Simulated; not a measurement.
# What other settings do to the phonons of BiCl3 (model cell, started as ReO3 type)

Aim: a phonon run on BiCl3 (model cell, started as ReO3 type) at the usual settings, then tests of other inputs against it.

Calculated with an electronic-structure code; DFT PBE, scalar-relativistic, plane waves, PAW.

The structure was built from a prototype and need not be the compound's stable phase.

## (1) Starting point

Symmetry: Pm-3m, No. 221, cubic system. The conventional cell has a = 5.445 Å, b = 5.445 Å, c = 5.445 Å, α = 90.00°, β = 90.00°, γ = 90.00°. Nearest to Bi lie 6 Cl at 2.72 Å. Cl has 2 Bi at 2.72 Å nearest. Farther neighbours and most contacts between anions are not listed.

## (2) Linear response at the zone centre

The cell comes from relaxations at this level that are not shown. The zone centre comes first: it holds the modes that light can see, as far as symmetry allows. The response to a homogeneous field gives the Born charges and the dielectric tensor, and its change with displacement the Raman tensors.

Contents of input.yaml:

```yaml
crystal:
  lattice:
    - [5.4453001121, 0.0, 0.0]
    - [0.0, 5.4453001121, 0.0]
    - [0.0, 0.0, 5.4453001121]
  atoms:
    - { symbol: Bi, position: [0.0, 0.0, 0.0] }
    - { symbol: Cl, position: [0.5, 0.0, 0.0] }
    - { symbol: Cl, position: [0.0, 0.5, 0.0] }
    - { symbol: Cl, position: [0.0, 0.0, 0.5] }
kpoints:
  mp_grid: { grid: [4, 4, 4] }
hamiltonian:
  xc: pbe
scf:
  occupations: { method: fixed }
output:
  eigenvalues: true
phonons:
  method: dfpt
  dielectric: true
  rigid_motions: translations
  raman: true
```

Run with:

```
$ dft run input.yaml --threads 4 --pin off --max-ram 7168MiB --backend cpu --events-out ev --progress --plain --runs-dir out
```

Numbers of over 12 decimals in the logs are rounded to 6 here.

What it wrote:

```text
Engine: dft, aarch64-unknown-linux-gnu
Pseudopotentials: kind: paw
Pseudopotential: Bi, paw, valence charge 15, recommended cutoff 420 eV (normal), Bi.paw
Pseudopotential: Cl, paw, valence charge 7, recommended cutoff 420 eV (normal), Cl.paw
Functional definition: PBE
  parameter kappa = 0.804
  parameter beta = 0.066725
  exchange = pbe_x(kappa = kappa, mu = beta*pi^2/3)
  correlation = pbe_c(beta = beta)
Crystal: 4 atoms, lattice volume = 161.460 Å³
Basis set: ecut = 420 eV, 3119 PW (Γ), exchange–correlation on 80×80×80 points (8 copies of the dense FFT grid, shifted against one another)
Bands: 22, of which v1, the nominal top of the filled ones, is band 18 counted from 1 (17 counted from 0)
Symmetry: 48 space group operations
k-points: 30 of 64 (irreducible under 2 space group operations, time reversal used)
Non-local potential: Bi, projectors of the file, l = 0: 2, l = 1: 2, l = 2: 2, l = 3: 2
Non-local potential: Cl, projectors of the file, l = 0: 2, l = 1: 2, l = 2: 2
PAW form: soft (Blöchl's): semilocal exchange-correlation on the pseudo side does not see the compensation charge
PAW one-centre angular grid: Bi, 590 points (default); XC on 64 Gauss nodes
PAW one-centre angular grid: Cl, 110 points (default); XC on 64 Gauss nodes
Initial density: superposition of atomic densities (neutral atoms: chi_scale 0, normalization atom), corrected by the library's trained network
Initial wavefunctions: pseudopotential atomic-orbital guess
Functional: x = pbe(κ = 0.804, μ = 0.219515), c = pbe(β = 0.066725)
SCF iter   1: F=—  HF=-15638.665183 eV  |F-HF|=—  |Δ(HF+E_count)|=         —  Δρ=1.51e-3  dr2=1.12e-2  ethr=1.77e-3  ⟨swp⟩=5.1  Hψ=2862  notcnv=0  defer=51
preconditioner: auto → Resta (q_TF=auto, 2.125 Å⁻¹)  ε∞=3.2  [insulator: Δε(μ)=1.310 eV  Ē_g=10.083 eV  n_scr=26 (ndim 8)  ℏωp=14.9 eV  f_vac=0.301  ε∞_Penn≈3.2  vacuum switching on, ρ_ref=7.4e-3 e/Å³]
SCF iter   2: F=—  HF=-15638.665195 eV  |F-HF|=—  |Δ(HF+E_count)|=   1.21e-5  Δρ=7.40e-4  dr2=2.69e-3  ethr=3.11e-5  ⟨swp⟩=3.0  Hψ=1395  notcnv=0  defer=52
SCF iter   3: F=—  HF=-15638.666410 eV  |F-HF|=—  |Δ(HF+E_count)|=   1.21e-3  Δρ=2.40e-4  dr2=2.70e-4  ethr=7.48e-6  ⟨swp⟩=2.7  Hψ=1098  notcnv=0  defer=52
SCF iter   4: F=—  HF=-15638.666323 eV  |F-HF|=—  |Δ(HF+E_count)|=   8.66e-5  Δρ=7.34e-5  dr2=1.08e-5  ethr=7.51e-7  ⟨swp⟩=2.9  Hψ=1178  notcnv=0  defer=51
SCF iter   5: F=—  HF=-15638.666323 eV  |F-HF|=—  |Δ(HF+E_count)|=   9.37e-8  Δρ=1.25e-5  dr2=4.28e-7  ethr=3.00e-8  ⟨swp⟩=2.4  Hψ=927  notcnv=0  defer=46
SCF iter   6: F=—  HF=-15638.666309 eV  |F-HF|=—  |Δ(HF+E_count)|=   1.39e-5  Δρ=2.86e-6  dr2=1.06e-8  ethr=1.19e-9  ⟨swp⟩=2.1  Hψ=1213  notcnv=0  defer=42
SCF iter   7: F=—  HF=-15638.666309 eV  |F-HF|=—  |Δ(HF+E_count)|=   9.02e-9  Δρ=6.58e-7  dr2=6.98e-10  ethr=2.93e-11  ⟨swp⟩=2.0  Hψ=1200  notcnv=0  defer=42
SCF iter   8: F=-15638.666309 eV  HF=-15638.666309 eV  |F-HF|=1.46e-11  |Δ(HF+E_count)|=  1.07e-10  Δρ=1.01e-7  dr2=2.43e-11  ethr=1.00e-12  ⟨swp⟩=12.6  Hψ=5074  notcnv=0
SCF 1 converged in 8 iterations: F = -15638.666309 eV  dr2 = 2.43e-11
  greatest PAW one-centre occupation: 0.991 electrons in one spin orbital (limit 2), on the Bi atom at site 0 (counted from 0), in its partial waves of l = 2
DFPT response loops at Γ: preconditioner auto → none (the input reference at scf.mixing.eps_inf says where Resta's filter doesn't serve); β = 0.50; Broyden in place of MSR1
── the response to a field inside a basis, on 8×8×8 k-points: an SCF that follows is theirs, and a resumed run solves both again ──
Bands: 19, of which v1, the nominal top of the filled ones, is band 18 counted from 1 (17 counted from 0)
k-points: 20
Initial density: handed on by an earlier stage of this run
Initial wavefunctions: pseudopotential atomic-orbital guess (no wavefunctions were taken with the density)
Eigensolver: Dense (20 Hₖ)
SCF iter   1: F=—  HF=-15638.715404 eV  |F-HF|=—  |Δ(HF+E_count)|=         —  Δρ=8.98e-4  dr2=1.26e-3  ethr=1.00e-1
preconditioner: auto → Resta (q_TF=auto, 2.125 Å⁻¹)  ε∞=4.3  [insulator: Δε(μ)=1.358 eV  Ē_g=8.252 eV  n_scr=26 (ndim 8)  ℏωp=14.9 eV  f_vac=0.300  ε∞_Penn≈4.3]
SCF iter   2: F=—  HF=-15638.715089 eV  |F-HF|=—  |Δ(HF+E_count)|=   3.15e-4  Δρ=3.82e-4  dr2=1.70e-4  ethr=3.49e-6
SCF iter   3: F=—  HF=-15638.715050 eV  |F-HF|=—  |Δ(HF+E_count)|=   3.87e-5  Δρ=8.04e-5  dr2=9.96e-6  ethr=4.73e-7
SCF iter   4: F=—  HF=-15638.715050 eV  |F-HF|=—  |Δ(HF+E_count)|=   9.65e-7  Δρ=1.23e-5  dr2=5.47e-7  ethr=2.77e-8
SCF iter   5: F=—  HF=-15638.715049 eV  |F-HF|=—  |Δ(HF+E_count)|=   7.64e-8  Δρ=2.79e-6  dr2=4.44e-8  ethr=1.52e-9
SCF iter   6: F=—  HF=-15638.715049 eV  |F-HF|=—  |Δ(HF+E_count)|=   2.79e-8  Δρ=1.13e-6  dr2=5.15e-9  ethr=1.23e-10
SCF iter   7: F=—  HF=-15638.715049 eV  |F-HF|=—  |Δ(HF+E_count)|=   1.02e-8  Δρ=2.42e-7  dr2=1.82e-10  ethr=1.43e-11
SCF iter   8: F=-15638.715049 eV  HF=-15638.715049 eV  |F-HF|=1.00e-10  |Δ(HF+E_count)|=   1.38e-9  Δρ=4.75e-8  dr2=7.32e-12  ethr=1.00e-12
SCF 1 converged in 8 iterations: F = -15638.715049 eV  dr2 = 7.32e-12
DFPT response loops at Γ: mixed as the last ones told, above
DFPT response loops at Γ: mixed as the last ones told, above
WARN: field response: the Raman tensors and χ⁽²⁾ stand inside a basis, whose 8×8×8 points do not settle the susceptibility there: take them as unconverged, whatever they are read to err by, and compare with a denser kpoints.mp_grid
WARN: field response: inside a basis, on 8×8×8 points, no mesh in reach settles it: take ε∞, Z* and everything formed from them with what they may err, as stated (eps_inf_uncertainty, zstar_uncertainty_e), and compare with field_mesh: kpoints on a denser kpoints.mp_grid
WARN: field response: ε∞ stands inside a basis, on 8×8×8 points; the force constants stand on the 4×4×4 k-mesh, whose period is 8.26 times the interband length at k = (-0.5000, -0.5000, -0.5000), direct gap 1.266 eV, under 14: take them and everything formed from them as unconverged, and compare with a denser kpoints.mp_grid
SCF converged after 8 iterations
Free energy (F): -15638.666309 eV
Harris-Foulkes:  -15638.666309 eV  (|F-HF|=1.46e-11)
Internal energy: -15638.666309 eV  (E = F + TS)
E sigma→0 (E₀):  -15638.666309 eV
Fermi energy:    0.563926 eV
--- Per-component energies (eV) ---
  E_band       = -353.951469
  E_kinetic    = 780.755534
  E_local      = -3510.196395  (includes V_loc(G=0)·N_el)
  E_nonlocal   = 649.272467
  E_hartree    = 1255.864352
  E_xc         = -471.941852
  E_vxc        = -508.838635  (∫ρ·V_xc dr)
  E_paw        = -12640.508582  (= ΣΔE_a)
  E_vpaw       = -276.672981  (= ΣTr[D̂ρ^β])
  E_aug_tail   = -0.000144  (compensation charges beyond the density's cutoff)
  E_ewald      = -1701.911690
  E_smearing   = -0.000000  (= −TS)
  E_closure    = 0.000000  (closes the sum)
  Σ components = -15638.666309   (vs F -15638.666309, Δ=0.00e0)
--- Band table (eV; the first three rows and the last of 30) ---
  k-point 0: bands = [... 14 lower, -0.9445, -0.8968, -0.8968, -0.8968, 6.1039, 6.5240, 6.5240, 6.5240]
  k-point 1: bands = [... 14 lower, -0.9902, -0.9323, -0.9156, -0.9156, 4.7441, 6.1988, 6.1988, 6.5984]
  k-point 2: bands = [... 14 lower, -0.9672, -0.9448, -0.9160, -0.9160, 2.8725, 5.9900, 5.9900, 7.6647]
  k-point 29: bands = [... 14 lower, -0.4286, -0.4286, -0.4286, 0.5639, 1.8304, 1.8304, 1.8304, 7.4442]
--- Phonons (Γ-DFPT): 3 representative perturbations + reference, on 30 of 64 k-points (Σ response iterations 9) ---
  k mesh reduced under 2 symmetry operations, with k and −k counted as one. Each operation leaves every solved perturbation unchanged. A smaller set is not considered because the run solves the response to a homogeneous field
  ASR residual: 7.204e-5 → 0.000e0 eV/Å²; symmetrization residual: 1.241e-5 eV/Å²
  ASR residual per site (eV/Å²): 1.22e-5 7.20e-5 7.20e-5 7.20e-5
  Γ frequencies (cm⁻¹): -96.94 -96.94 -96.94 0.00 0.00 0.00 2.60 2.60 2.60 39.40 39.40 39.40
  ε∞ (high-frequency dielectric tensor):
        5.280843     0.000000     0.000000
        0.000000     5.280843     0.000000
        0.000000     0.000000     5.280843
  softest optical mode at Γ: -96.94 cm⁻¹; the repairs (sum rule, projections) moved no ω² at Γ by more than (1.30 cm⁻¹)²
  Born effective charges Z* (e; rows j = field, columns β = displacement):
    site 0:
         6.60363    0.00000    0.00000
        -0.00000    6.60363    0.00000
        -0.00000    0.00000    6.60363
    site 1:
        -5.86679    0.00000   -0.00000
         0.00000   -0.36842    0.00000
        -0.00000   -0.00000   -0.36842
    site 2:
        -0.36842   -0.00000    0.00000
         0.00000   -5.86679    0.00000
         0.00000    0.00000   -0.36842
    site 3:
        -0.36842   -0.00000    0.00000
        -0.00000   -0.36842    0.00000
         0.00000    0.00000   -5.86679
  Z* charge neutrality: 7.445e-4 e pre-enforcement
  solved inside a basis spanned on kpoints, on 8×8×8 k-points transformed towards the longest dipole, which do not settle them: ε∞ is read to err by 6.3e-2, Z* by 2.9e-1 e (field_mesh: kpoints solves on kpoints); Z* is corrected for what the basis lacks
  Raman tensors (in the event stream and the table raman_tensors.tsv): an entry may err by 7.5e-3 Å², one of the second-order susceptibility by 3.0e-19 pm/V (basis, points and sum rule); their sum over the sites missed zero by 3.388e-20 Å² ahead of its enforcement
  optical modes at Γ without the LO–TO term, one row a degenerate level:
      ω (cm⁻¹)  modes    IR ((D/Å)²/amu)  static Raman (Å⁴/amu)  depolarisation
        -96.94      3            79.4101                 0.0000               —
          2.60      3             0.0000                 0.0000               —
         39.40      3             2.7622                 0.0000               —
  optical modes at Γ + LO–TO along q̂ = [1.0000, 0.0000, 0.0000]:
      ω (cm⁻¹)  modes    IR ((D/Å)²/amu)  static Raman (Å⁴/amu)  depolarisation
        -96.94      2            52.9401                 0.0000               —
          2.60      3             0.0000                 0.0000               —
         33.43      1             0.0313                 0.0000               —
         39.40      2             1.8415                 0.0000               —
        244.04      1            27.3595                 0.0000               —
  optical modes at Γ + LO–TO along q̂ = [0.0000, 1.0000, 0.0000]:
      ω (cm⁻¹)  modes    IR ((D/Å)²/amu)  static Raman (Å⁴/amu)  depolarisation
        -96.94      2            52.9401                 0.0000               —
          2.60      3             0.0000                 0.0000               —
         33.43      1             0.0313                 0.0000               —
         39.40      2             1.8415                 0.0000               —
        244.04      1            27.3595                 0.0000               —
  optical modes at Γ + LO–TO along q̂ = [0.0000, 0.0000, 1.0000]:
      ω (cm⁻¹)  modes    IR ((D/Å)²/amu)  static Raman (Å⁴/amu)  depolarisation
        -96.94      2            52.9401                 0.0000               —
          2.60      3             0.0000                 0.0000               —
         33.43      1             0.0313                 0.0000               —
         39.40      2             1.8415                 0.0000               —
        244.04      1            27.3595                 0.0000               —
```

Run time: 1.9 min. Hardware: 4 threads of Arm Neoverse V2, shared host; peak memory 1.5 GiB.

A gap read on the k-mesh alone can miss the band edges.

Numbers from this step:

| Item | Value |
| --- | --- |
| gap on the k-mesh | 1.266 eV |
| volume per atom | 40.37 Å³ |
| sum-rule residual before enforcement | 7.20e-5 eV/Å² |
| miss of the charge sum rule | 7.44e-4 e |
| estimated error of the dielectric tensor | 0.06266 |
| estimated error of the Born charges | 0.2870 e |
| point group | m-3m |
| highest optical mode at the zone centre (no LO-TO term) | 39.4 cm⁻¹ |
| lowest optical zone-centre mode | -96.94 cm⁻¹ |
| mean high-frequency dielectric constant | 5.281 |
| largest Born charge (third of the trace) | 6.604 e |
| top of the zone-centre spectrum with the field | 244.0 cm⁻¹ |

Without the LO-TO term. Patterns of degenerate modes are one choice out of their space. Modes at Γ, with each element's share of the kinetic energy (negative means imaginary):

```
mode  frequency (cm⁻¹)  symmetry  Bi %  Cl %
   1             -96.9       T1u    24    76
   2             -96.9       T1u    24    76
   3             -96.9       T1u    24    76
   4               0.0  acoustic    66    34
   5               0.0  acoustic    66    34
   6               0.0  acoustic    66    34
   7               2.6       T2u     0   100
   8               2.6       T2u     0   100
   9               2.6       T2u     0   100
  10              39.4       T1u    10    90
  11              39.4       T1u    10    90
  12              39.4       T1u    10    90
```

Displacements in mode 3 (-96.9 cm⁻¹), the largest set to 1:
```
Bi1  0.00  0.04 -0.24
Cl2  0.00 -0.03  0.20
Cl3  0.00 -0.15  0.20
Cl4  0.00 -0.03  1.00
```

Displacements in mode 11 (39.4 cm⁻¹), the largest set to 1:
```
Bi1  0.00 -0.03 -0.22
Cl2 -0.01  0.15  1.00
Cl3  0.02 -0.11  1.00
Cl4  0.02  0.15 -0.71
```

Before it was imposed, the acoustic sum rule was missed by 7.2e-5 eV/Å² and the charge sum rule by 7.4e-4 e. Small misses are needed for a sound result but don't prove that mesh and cutoff are converged. The lowest optical mode is imaginary, 96.9i cm⁻¹, so the energy falls along it.

The log warns of the k mesh: “the force constants stand on the 4×4×4 k-mesh, whose period is 8.26 times the interband length at k = (-0.5000, -0.5000, -0.5000), direct gap 1.266 eV, under 14: take them and everything formed from them as unconverged”.

## (3) Phonons on a q mesh

Stability and thermal properties need the whole zone. Linear response on a 2×2×2 q mesh gives force constants as far as a supercell of that size would, and the tensors from the zone-centre run are typed in so that the long-range dipole term is interpolated apart.

input.yaml, the sections that differ from step 2:

```yaml
phonons:
  method: dfpt
  qmesh: [2, 2, 2]
  temperatures: { t_max: 1000, t_step: 50 }
  qpath:
    path:
      - [[0.0, 0.0, 0.0], [0.0, 0.5, 0.0], [0.5, 0.5, 0.0], [0.0, 0.0, 0.0], [0.5, 0.5, 0.5], [0.0, 0.5, 0.0]]
      - [[0.5, 0.5, 0.5], [0.5, 0.5, 0.0]]
    npoints: 10
  non_analytic_term:
    high_frequency_dielectric_tensor: [[5.2808, 0.0, 0.0], [0.0, 5.2808, 0.0], [0.0, 0.0, 5.2808]]
    born_effective_charges:
      - { species: Bi, tensor: [[6.6036, 0.0, 0.0], [0.0, 6.6036, 0.0], [0.0, 0.0, 6.6036]] }
      - { species: Cl, tensor: [[-5.8668, 0.0, 0.0], [0.0, -0.3684, 0.0], [0.0, 0.0, -0.3684]] }
      - { species: Cl, tensor: [[-0.3684, 0.0, 0.0], [0.0, -5.8668, 0.0], [0.0, 0.0, -0.3684]] }
      - { species: Cl, tensor: [[-0.3684, 0.0, 0.0], [0.0, -0.3684, 0.0], [0.0, 0.0, -5.8668]] }
    source: "zone-centre run at this cell"
# crystal, kpoints, hamiltonian, scf, output: as in step 2
```

What it wrote:

```text
[...]
Crystal: 4 atoms, lattice volume = 161.460 Å³
Basis set: ecut = 420 eV, 3119 PW (Γ), exchange–correlation on 80×80×80 points (8 copies of the dense FFT grid, shifted against one another)
Bands: 22, of which v1, the nominal top of the filled ones, is band 18 counted from 1 (17 counted from 0)
Symmetry: 48 space group operations
k-points: 10 of 64
[...]
SCF iter   1: F=—  HF=-15638.665288 eV  |F-HF|=—  |Δ(HF+E_count)|=         —  Δρ=1.53e-3  dr2=1.14e-2  ethr=1.77e-3  ⟨swp⟩=5.2  Hψ=973  notcnv=0  defer=15
[...]
SCF iter   9: F=-15638.666309 eV  HF=-15638.666309 eV  |F-HF|=7.28e-12  |Δ(HF+E_count)|=  1.09e-11  Δρ=9.01e-9  dr2=1.03e-13  ethr=1.00e-12  ⟨swp⟩=10.8  Hψ=1488  notcnv=0
SCF 1 converged in 9 iterations: F = -15638.666309 eV  dr2 = 1.03e-13
[...]
NSCF: frozen V_eff on 10 k-points
[...]
DFPT response loops at q = (0, 0, 0) (fractional): preconditioner auto → none (the input reference at scf.mixing.eps_inf says where Resta's filter doesn't serve); β = 0.50; Broyden in place of MSR1
[...]
SCF converged after 9 iterations
Free energy (F): -15638.666309 eV
[...]
Internal energy: -15638.666309 eV  (E = F + TS)
E sigma→0 (E₀):  -15638.666309 eV
Fermi energy:    0.563927 eV
[...]
--- Band table (eV; the first three rows and the last of 10) ---
  k-point 0: bands = [... 14 lower, -0.9445, -0.8968, -0.8968, -0.8968, 6.1039, 6.5240, 6.5240, 6.5240]
  k-point 1: bands = [... 14 lower, -0.9902, -0.9323, -0.9156, -0.9156, 4.7441, 6.1988, 6.1988, 6.5984]
  k-point 2: bands = [... 14 lower, -0.9672, -0.9448, -0.9160, -0.9160, 2.8725, 5.9900, 5.9900, 7.6647]
  k-point 9: bands = [... 14 lower, -0.4286, -0.4286, -0.4286, 0.5639, 1.8304, 1.8304, 1.8304, 7.4442]
--- Phonons (Γ-DFPT): 3 representative perturbations + reference (Σ response iterations 9) ---
  ASR residual: 3.503e-5 → 0.000e0 eV/Å²; symmetrization residual: 1.068e-5 eV/Å²
  ASR residual per site (eV/Å²): 2.51e-5 3.50e-5 3.50e-5 3.50e-5
[...]
--- Phonons (arbitrary-q DFPT): 4 irreducible q on the 2×2×2 mesh ---
  q = [0.0000, 0.0000, 0.0000] (star 1, of the zone-centre solve; hermiticity 1.35e-5, symmetrization 9.37e-12): -96.94 -96.94 -96.94 -0.00 0.00 0.00 2.59 2.59 2.59 39.40 39.40 39.40
  q = [0.0000, 0.0000, -0.5000] (star 3, 7 solved perturbations in 171 linear systems a pass and spin channel, the states on 27 of 64 k-point pairs; hermiticity 3.10e-6, symmetrization 8.28e-13): -93.86 -93.86 16.60 16.60 28.97 38.01 38.01 40.97 40.97 44.02 118.19 272.45
[...]
sum rule: each row above includes the acoustic sum rule's correction from the zone centre's row sums; it moved no ω² by more than (0.52 cm⁻¹)²
  mesh force constants: q→R imaginary residual 5.36e-47; ASR residual 3.503e-5 → 0.000e0 eV/Å²; symmetrization residual 4.441e-15 eV/Å²
  interpolated dispersion: 63 rows × 12 modes
  density of states and harmonic sums: on the 12×12×12 q-mesh, interpolated from the force constants of a 2×2×2 supercell (with the dipole–dipole term of supplied tensors)
  largest difference from the sums on the solved wave vectors: F 1.61e-1 eV, S 1.61e-4 and C_V 3.23e-5 eV/K
  zero-point energy: 0.053069 eV/cell   skipped modes (ω ≤ 0): 221, of them read as no rigid motion or as one in doubt: 218 (2.628e0 modes/cell left out, lowest -96.94 cm⁻¹)   left out of the sums: 2.19e-1 of the cell's modes: C_V's classical limit lies that fraction below 3 k_B per atom; for a crystal, a wire or a layer, F and S can be off by more, and a phonons.interpolated_qmesh denser along its periods is the remedy for the sampling
```

Run time: 40 s. Hardware: 4 threads; peak memory 0.72 GiB.

This step gave:

- sum-rule residual before enforcement: 3.50e-5 eV/Å²
- lowest frequency on the path: -96.94 cm⁻¹
- highest frequency on the path or at a solved wavevector: 295.6 cm⁻¹
- lowest mode on the q mesh (acoustic modes at Γ apart): -96.94 cm⁻¹

Frequencies (cm⁻¹) solved at each irreducible wavevector; negative means imaginary. Frequencies by wavevector, by row:

```
q in reciprocal lattice units  star  mode 1  mode 2  mode 3  mode 4  mode 10  mode 11  mode 12
                        0 0 0     1   -96.9   -96.9   -96.9       0     39.4     39.4     39.4
                     0 0 -0.5     3   -93.9   -93.9    16.6    16.6       44    118.2    272.4
                  0 -0.5 -0.5     3   -90.6   -42.8    36.5    36.5    117.1    213.8    285.3
               -0.5 -0.5 -0.5     1     -43     -43     -43    74.1    212.4    212.4    295.6
```

Symmetry leaves 4 wavevectors to solve. The lowest mode among them, the acoustic zeros apart, lies at Γ and is imaginary, 96.9i cm⁻¹, so the energy falls along it.

(Continued in part 2 of 3.)

[Logs are printed without paths, hosts, clocks, repeated set-up lines and the standing remarks that a program may print on its own settings, such as how far it seeks lower states.]

[Hosts, paths, dates, database ids (printed as entryN), source tags and the programs' standing remarks are cut or masked in the printed files.]
